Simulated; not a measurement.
# Lattice dynamics of SnCl2 monolayer (1T), part 2 of 2

The cell of SnCl2 monolayer (1T) is at rest. What are its phonons? After the zone centre comes a 3×3×1 q mesh on a 9×9×1 k mesh.

DFT LDA, scalar-relativistic, plane waves, PAW.

So far. Step 2 (Modes at Γ): Before it was imposed, the acoustic sum rule was missed by 5.5e-5 eV/Å² and the charge sum rule by 0.0010 e. Small misses are needed for a sound result but don't prove that mesh and cutoff are converged. The lowest optical mode is real, 70.9 cm⁻¹.

### Step 3. Phonons on a q mesh

Stability and thermal properties need the whole zone. Linear response on a 3×3×1 q mesh gives force constants as far as a supercell of that size would, and the tensors from the zone-centre run are typed in so that the long-range dipole term is interpolated apart.

input.yaml

```yaml
crystal:
  lattice:
    - [4.1358248817, 0.0, 0.0]
    - [-2.0679124409, 3.5817294132, 0.0]
    - [0.0, 0.0, 29.2]
  atoms:
    - { symbol: Sn, position: [0.0, 0.0, 0.3424657534] }
    - { symbol: Cl, position: [0.3333333333, 0.6666666667, 0.3934246581] }
    - { symbol: Cl, position: [0.6666666667, 0.3333333333, 0.2915068488] }
  periodic: [true, true, false]
kpoints:
  mp_grid: { grid: [9, 9, 1] }
hamiltonian:
  xc: lda
scf:
  occupations: { method: fixed }
output:
  eigenvalues: true
phonons:
  method: dfpt
  qmesh: [3, 3, 1]
  temperatures: { t_max: 1000, t_step: 50 }
  qpath:
    path:
      - [0.0, 0.0, 0.0]
      - [0.5, 0.0, 0.0]
      - [0.33333333, 0.33333333, 0.0]
      - [0.0, 0.0, 0.0]
    npoints: 10
  isolated: true
  non_analytic_term:
    high_frequency_dielectric_tensor: [[1.7995, 0.0, 0.0], [0.0, 1.7995, 0.0], [0.0, 0.0, 1.1424]]
    born_effective_charges:
      - { species: Sn, tensor: [[4.2069, 0.0, 0.0], [0.0, 4.2069, 0.0], [0.0, 0.0, 0.485]] }
      - { species: Cl, tensor: [[-2.1035, 0.0, 0.0], [0.0, -2.1035, 0.0], [0.0, 0.0, -0.2425]] }
      - { species: Cl, tensor: [[-2.1035, 0.0, 0.0], [0.0, -2.1035, 0.0], [0.0, 0.0, -0.2425]] }
    source: "zone-centre run at this cell"
```

Started as:

```sh
$ dft run input.yaml --threads 8 --pin off --max-ram 14336MiB --backend cpu --events-out ev --progress --plain --runs-dir out
```

Numbers of over 12 decimals in the logs are rounded to 6 here.

Log:

```text
Warning: phonons: the dynamical matrix that this run interpolates holds no multipole term above the dipole-dipole one, and a site of this crystal is no centre of inversion, so its interpolated transverse optical and acoustic branches and sound speeds can stay off near Gamma, and the density of states and the thermodynamics with them. What a run solves at a wave vector of phonons.qpoints, Gamma apart, where the deck admits one, is free of this, and under fd what a larger phonons.supercell samples
[...]
Crystal: 3 atoms, lattice volume = 432.551 Å³
Basis set: ecut = 420 eV, 8305 PW (Γ), exchange–correlation on 60×60×400 points (8 copies of the dense FFT grid, shifted against one another)
Bands: 18, of which v1, the nominal top of the filled ones, is band 14 counted from 1 (13 counted from 0)
Symmetry: 12 space group operations
k-points: 12 of 81 (irreducible under 6 space group operations, time reversal used)
[...]
SCF iter   1: F=—  HF=-7970.286213 eV  |F-HF|=—  |Δ(HF+E_count)|=         —  Δρ=2.82e-3  dr2=4.49e-2  ethr=1.77e-3  ⟨swp⟩=6.2  Hψ=1224  notcnv=0  defer=19
[...]
SCF iter   9: F=-7970.270892 eV  HF=-7970.270892 eV  |F-HF|=2.46e-11  |Δ(HF+E_count)|=   1.25e-9  Δρ=4.61e-8  dr2=8.13e-12  ethr=1.00e-12  ⟨swp⟩=21.4  Hψ=2454  notcnv=0
SCF 1 converged in 9 iterations: F = -7970.270892 eV  dr2 = 8.13e-12
[...]
NSCF: frozen V_eff on 12 k-points
[...]
DFPT response loops at q = (0, 0, 0) (fractional): preconditioner auto → none (the input reference at scf.mixing.eps_inf says where Resta's filter doesn't serve); β = 0.50; Broyden in place of MSR1
[...]
SCF converged after 9 iterations
Free energy (F): -7970.270892 eV
[...]
Internal energy: -7970.270892 eV  (E = F + TS)
E sigma→0 (E₀):  -7970.270892 eV
Fermi energy:    -6.711076 eV
[...]
--- Band table (eV; the first three rows and the last of 12) ---
  k-point 0: bands = [... 10 lower, -8.9254, -8.9254, -8.7814, -7.5433, -4.6120, -2.7187, -2.7187, -0.5107]
  k-point 1: bands = [... 10 lower, -9.0545, -8.8418, -8.7682, -7.3000, -4.2793, -2.9040, -2.5935, -0.2998]
  k-point 2: bands = [... 10 lower, -9.3357, -8.8097, -8.7584, -7.0273, -3.7965, -2.8148, -2.3136, -0.0204]
  k-point 11: bands = [... 10 lower, -10.0588, -8.8324, -8.8324, -6.7111, -2.3762, -2.3762, -2.0061, 0.9957]
--- Phonons (Γ-DFPT): 6 representative perturbations + reference (Σ response iterations 28) ---
  ASR residual: 1.514e-4 → 0.000e0 eV/Å²; symmetrization residual: 2.827e-5 eV/Å²
[...]
ASR residual per site (eV/Å²): 6.53e-5 1.51e-4 1.40e-4
  Γ frequencies (cm⁻¹): 0.00 0.00 0.00 70.86 70.86 152.99 152.99 176.92 211.89
--- Phonons (arbitrary-q DFPT): 3 irreducible q on the 3×3×1 mesh ---
  q = [0.0000, 0.0000, 0.0000] (star 1, of the zone-centre solve; hermiticity 7.72e-6, symmetrization 7.39e-11, taken by the last average 1.48e-6): -0.00 0.00 0.00 70.86 70.86 152.99 152.99 176.92 211.89
  q = [0.0000, 0.3333, 0.0000] (star 6, 9 solved perturbations on 45 of 81 k-point pairs; hermiticity 4.08e-6, symmetrization 1.17e-9, taken by the last average 1.30e-6): -37.25 32.68 47.48 67.30 80.04 143.00 164.80 177.81 203.33
  q = [0.3333, 0.3333, 0.0000] (star 2, 6 solved perturbations in 192 linear systems a pass and spin channel, the states on 45 of 81 k-point pairs; hermiticity 6.07e-6, symmetrization 1.81e-6, taken by the last average 1.94e-6): -74.30 58.85 72.27 72.27 108.55 108.55 163.29 163.29 189.24
  sum rule: each row above includes the acoustic sum rule's correction from the zone centre's row sums; it moved no ω² by more than (1.08 cm⁻¹)²
  mesh force constants: q→R imaginary residual 1.66e-16; ASR residual 1.514e-4 → 0.000e0 eV/Å²; symmetrization residual 3.553e-15 eV/Å²
  interpolated dispersion: 31 rows × 9 modes
  density of states and harmonic sums: on the 18×18×1 q-mesh, interpolated from the force constants of a 3×3×1 supercell (with the dipole–dipole term of supplied tensors)
  largest difference from the sums on the solved wave vectors: F 1.25e-1 eV, S 1.63e-4 and C_V 3.69e-5 eV/K
  zero-point energy: 0.058295 eV/cell   skipped modes (ω ≤ 0): 31, of them read as no rigid motion or as one in doubt: 28 (7.840e-1 modes/cell left out, lowest -85.65 cm⁻¹)   left out of the sums: 8.81e-2 of the cell's modes: C_V's classical limit lies that fraction below 3 k_B per atom; for a crystal, a wire or a layer, F and S can be off by more, and a phonons.interpolated_qmesh denser along its periods is the remedy for the sampling
```

The job ended after 52 s (8 threads of Intel Xeon 6975P-C (Granite Rapids), shared host; peak memory 1.7 GiB; 6.3 min of CPU time).

This step gave:

```
sum-rule residual before enforcement                    : 1.51e-4 eV/Å²
lowest frequency on the path                            : -85.65 cm⁻¹
highest frequency on the path or at a solved wavevector : 211.9 cm⁻¹
lowest mode on the q mesh (acoustic modes at Γ apart)   : -74.3 cm⁻¹
```

Frequencies (cm⁻¹) solved at each irreducible wavevector; negative means imaginary. Frequencies by wavevector, by row:

```
q in reciprocal lattice units  star  mode 1  mode 2  mode 3  mode 4  mode 5  mode 6  mode 7  mode 8  mode 9
                        0 0 0     1       0       0       0    70.9    70.9     153     153   176.9   211.9
                   0 0.3333 0     6   -37.2    32.7    47.5    67.3      80     143   164.8   177.8   203.3
              0.3333 0.3333 0     2   -74.3    58.9    72.3    72.3   108.5   108.5   163.3   163.3   189.2
```

Interpolated from a 3×3×1 q mesh, with the LO-TO term (at Γ the limit along the path; where Γ stands inside the path, tables give the limit on arrival). The phonon branches at the labelled points (cm⁻¹):

```
  point  branch 1  branch 2  branch 3  branch 4  branch 5  branch 6  branch 7  branch 8  branch 9
      Γ         0         0         0        71        71       153       153       177       212
halfway        26        32        50        62       107       144       174       180       205
      M       -86       -44        52        55        92       143       152       190       203
halfway       -79        48        58        71        87       129       154       181       196
      K       -74        59        72        72       108       108       163       163       189
halfway        10        38        60        76       102       128       174       177       199
      Γ         0         0         0        71        71       153       153       177       212
```

The phonon branches as a text plot (rows in cm⁻¹):

```
    206 |*************************                    ***********
    193 |   ******        ******  ********************   ****
    181 |*******  ********      *****          ******************
    169 | **    ********             ********************
    156 |*****          *****************  ****              ****
    144 |   **********************                       ****
    131 |                         **                *******
    119 |       **                  ****     *******  ***
    107 |         **                    *****       **
     94 |           **    *********  ***     *******
     82 |             ****         ******  *******  *****
     69 |*********    **           *  *******  *****     ********
     57 |         ****  **************************  **
     45 |         **  ****         *              **  ***
     32 |     **********          *                 *******
     20 |   ****  **            **                       ****
      7 | ****                                      **       ***
     -5 |*                                                      *
    -17 |           **
    -30 |               **     *
    -42 |             **  *****                   **
    -55 |                                      ***
    -67 |               **                   **
    -79 |                 *******************
         Γ                   M           K                      Γ
```

Tetrahedra on a 18×18×1 mesh, mean over bins of 5 cm-1. Interpolated from a 3×3×1 q mesh. The phonon density of states by wavenumber; read off at these points:

```
wavenumber (cm⁻¹)  phonon density of states (1/cm⁻¹/cell)
              -88                                  3.8e-4
              -72                                  0.0282
              -58                                 0.00836
              -42                                 0.00678
              -32                                 0.00655
              -18                                 0.00492
               -2                                 0.00452
               12                                  0.0181
               28                                  0.0363
               42                                  0.0265
               58                                  0.0947
               68                                  0.0550
               72                                  0.0674
               82                                  0.0435
               98                                  0.0148
              112                                  0.0131
              128                                  0.0255
              142                                  0.0600
              158                                  0.0523
              168                                  0.0251
              178                                  0.0996
              182                                  0.0415
              198                                  0.0543
              202                                  0.0995
              212                                  6.8e-4
```

The partial phonon density of states has structure finer than the step of the table below, so its rows give means over 10 cm⁻¹, whole bins alone (the curve runs from -89.9 to 228 cm⁻¹). Peaks (cm⁻¹: height): Cl -73.9: 0.0313, 72.2: 0.0321, 130.2: 0.0360, 140.2: 0.0612, 154.2: 0.0520, 176.2: 0.0944, 196.2: 0.0449; Sn 20.1: 0.0262, 48.1: 0.0434, 60.1: 0.0713, 82.2: 0.0264, 176.2: 0.0180.

Phonopy on the run's constants, 15x15x1 mesh, Gaussian sigma 2.3 cm-1. Interpolated from a 3×3×1 q mesh. Table of partial phonon density of states by wavenumber; means over each step; values in 1/cm⁻¹/cell:

```
wavenumber (cm⁻¹)       Cl       Sn
              -80   0.0126   9.0e-4
              -70   0.0209  0.00157
              -60  0.00929  0.00136
              -50  0.00638  0.00138
              -40  0.00865  0.00269
              -30  0.00581   9.1e-4
              -20  0.00775  0.00350
              -10  0.00226  0.00266
                0  0.00194  0.00330
               10  0.00289  0.00480
               20   0.0125   0.0189
               30   0.0179   0.0136
               40   0.0189   0.0208
               50   0.0115   0.0317
               60   0.0200   0.0523
               70   0.0246   0.0240
               80   0.0245   0.0215
               90   0.0217   0.0197
              100   0.0147  0.00780
              110   0.0115  0.00379
              120   0.0203  0.00450
              130   0.0262  0.00242
              140   0.0427  0.00195
              150   0.0374  0.00144
              160   0.0369  0.00469
              170   0.0474  0.00916
              180   0.0474   0.0130
              190   0.0324   0.0129
              200   0.0344  0.00857
              210   0.0183  0.00432
              220   1.5e-4   5.1e-5
```

Symmetry leaves 3 wavevectors to solve. The lowest mode among them, the acoustic zeros apart, lies at q = (0.333, 0.333, 0) and is imaginary, 74.3i cm⁻¹, so the energy falls along it. Between them the interpolated path dips to 86i cm⁻¹.

### Step 4. Isotope substitution, element Cl, natural mass 35.45 amu

An isotope changes the mass and not the force constants, so no new electronic calculation is needed; the shifts show which modes move this element.

The same force constants with the mass of Cl changed from 35.450 to 36.966 u (phonopy, no LO-TO term). Both lists are sorted by frequency; levels can cross, so a row need not hold one and the same mode. Modes under 3 cm⁻¹ are left out. Isotope shifts, by row:

```
              q  rank  natural mass (cm⁻¹)  changed mass (cm⁻¹)
          0 0 0     4                70.86                69.95
          0 0 0     5                70.86                69.95
          0 0 0     6                  153                149.8
          0 0 0     7                  153                149.8
          0 0 0     8                176.9                173.2
          0 0 0     9                211.9                209.2
     0 0.3333 0     1               -37.25               -36.72
     0 0.3333 0     2                32.68                32.01
     0 0.3333 0     3                47.48                47.46
     0 0.3333 0     4                 67.3                66.48
     0 0.3333 0     5                80.05                79.48
     0 0.3333 0     6                  143                140.1
     0 0.3333 0     7                164.8                161.8
     0 0.3333 0     8                177.8                174.7
     0 0.3333 0     9                203.3                200.4
0.3333 0.3333 0     1                -74.3                -72.8
0.3333 0.3333 0     2                58.85                58.82
0.3333 0.3333 0     3                72.27                71.35
0.3333 0.3333 0     4                72.27                71.35
0.3333 0.3333 0     5                108.5                107.1
0.3333 0.3333 0     6                108.5                107.1
0.3333 0.3333 0     7                163.3                160.8
0.3333 0.3333 0     8                163.3                160.8
0.3333 0.3333 0     9                189.2                185.3
```

A mode of this element alone would shift by -2.07 %. The highest zone-centre frequency without the field goes from 211.9 to 209.2 cm⁻¹ (-1.3 %). The product of the frequency ratios over all optical modes at Γ is 0.903; the product rule, (m/m′)^(3k/2) (M′/M)^(3/2) with k = 2 such atoms and M the mass of the cell, gives 0.903.

### Step 5. Another isotope, element Sn, natural mass 118.71 amu

The same for Sn, from 118.71 to 123.91 u.

The same force constants with the mass of Sn changed from 118.710 to 123.905 u (phonopy, no LO-TO term). Both lists are sorted by frequency; levels can cross, so a row need not hold one and the same mode. Modes under 3 cm⁻¹ are left out. Isotope shifts, by row:

```
              q  rank  natural mass (cm⁻¹)  changed mass (cm⁻¹)
          0 0 0     4                70.86                70.31
          0 0 0     5                70.86                70.31
          0 0 0     6                  153                  153
          0 0 0     7                  153                  153
          0 0 0     8                176.9                176.9
          0 0 0     9                211.9                210.2
     0 0.3333 0     1               -37.25               -36.99
     0 0.3333 0     2                32.68                32.67
     0 0.3333 0     3                47.48                 46.5
     0 0.3333 0     4                 67.3                66.68
     0 0.3333 0     5                80.05                78.91
     0 0.3333 0     6                  143                  143
     0 0.3333 0     7                164.8                164.4
     0 0.3333 0     8                177.8                177.2
     0 0.3333 0     9                203.3                202.1
0.3333 0.3333 0     1                -74.3               -74.26
0.3333 0.3333 0     2                58.85                57.63
0.3333 0.3333 0     3                72.27                71.64
0.3333 0.3333 0     4                72.27                71.64
0.3333 0.3333 0     5                108.5                107.7
0.3333 0.3333 0     6                108.5                107.7
0.3333 0.3333 0     7                163.3                162.5
0.3333 0.3333 0     8                163.3                162.5
0.3333 0.3333 0     9                189.2                189.2
```

A mode of this element alone would shift by -2.12 %. The highest zone-centre frequency without the field goes from 211.9 to 210.2 cm⁻¹ (-0.8 %). The product of the frequency ratios over all optical modes at Γ is 0.977; the product rule, (m/m′)^(3k/2) (M′/M)^(3/2) with k = 1 such atoms and M the mass of the cell, gives 0.977.

### Step 6. Results

```yaml
space_group_within_0p01_a: P-3m1
area_per_atom: 4.94 Å²
gap_on_the_k_mesh: 2.10 eV
highest_optical_mode_at_the_zone_centre_no_lo_to_term: 212 cm⁻¹
lowest_optical_zone_centre_mode: 70.9 cm⁻¹
largest_born_charge_third_of_the_trace: 2.97 e
lowest_mode_on_the_q_mesh_acoustic_modes_at_gamma_apart: -74.3 cm⁻¹
highest_frequency_on_the_path_or_at_a_solved_wavevector: 212 cm⁻¹
imaginary_modes_on_the_3x3x1_q_mesh: yes
```

In words: Modes are clearly imaginary (beyond 10i cm⁻¹) at 2 of the 3 irreducible wavevectors, most at q = (0.333, 0.333, 0) (74.3i cm⁻¹), so this structure is not a minimum of the energy. Without the field, the optical modes at Γ span 71 to 212 cm⁻¹. The strongest infrared line is at 71 cm⁻¹. Averaged over orientations, the strongest Raman line at 532 nm and 300 K is at 153 cm⁻¹. The tensors are the static, non-resonant ones, while 532 nm light (2.33 eV) lies above the computed gap. In a sheet or slab the interpolated bending branch near Γ is rough, since the rotational sum rule isn't imposed. Dielectric tensors refer to the cell with its vacuum. Spin-orbit coupling is left out, which can matter for the heavy elements here. The starting cell was built on a prototype and not taken from a measurement. These are harmonic frequencies at zero temperature: anharmonic shifts, linewidths and thermal expansion are left out.

[Logs are printed without paths, hosts, clocks, repeated set-up lines and the standing remarks that a program may print on its own settings, such as how far it seeks lower states.]

[Hosts, paths, dates, database ids (printed as entryN), source tags and the programs' standing remarks are cut or masked in the printed files.]
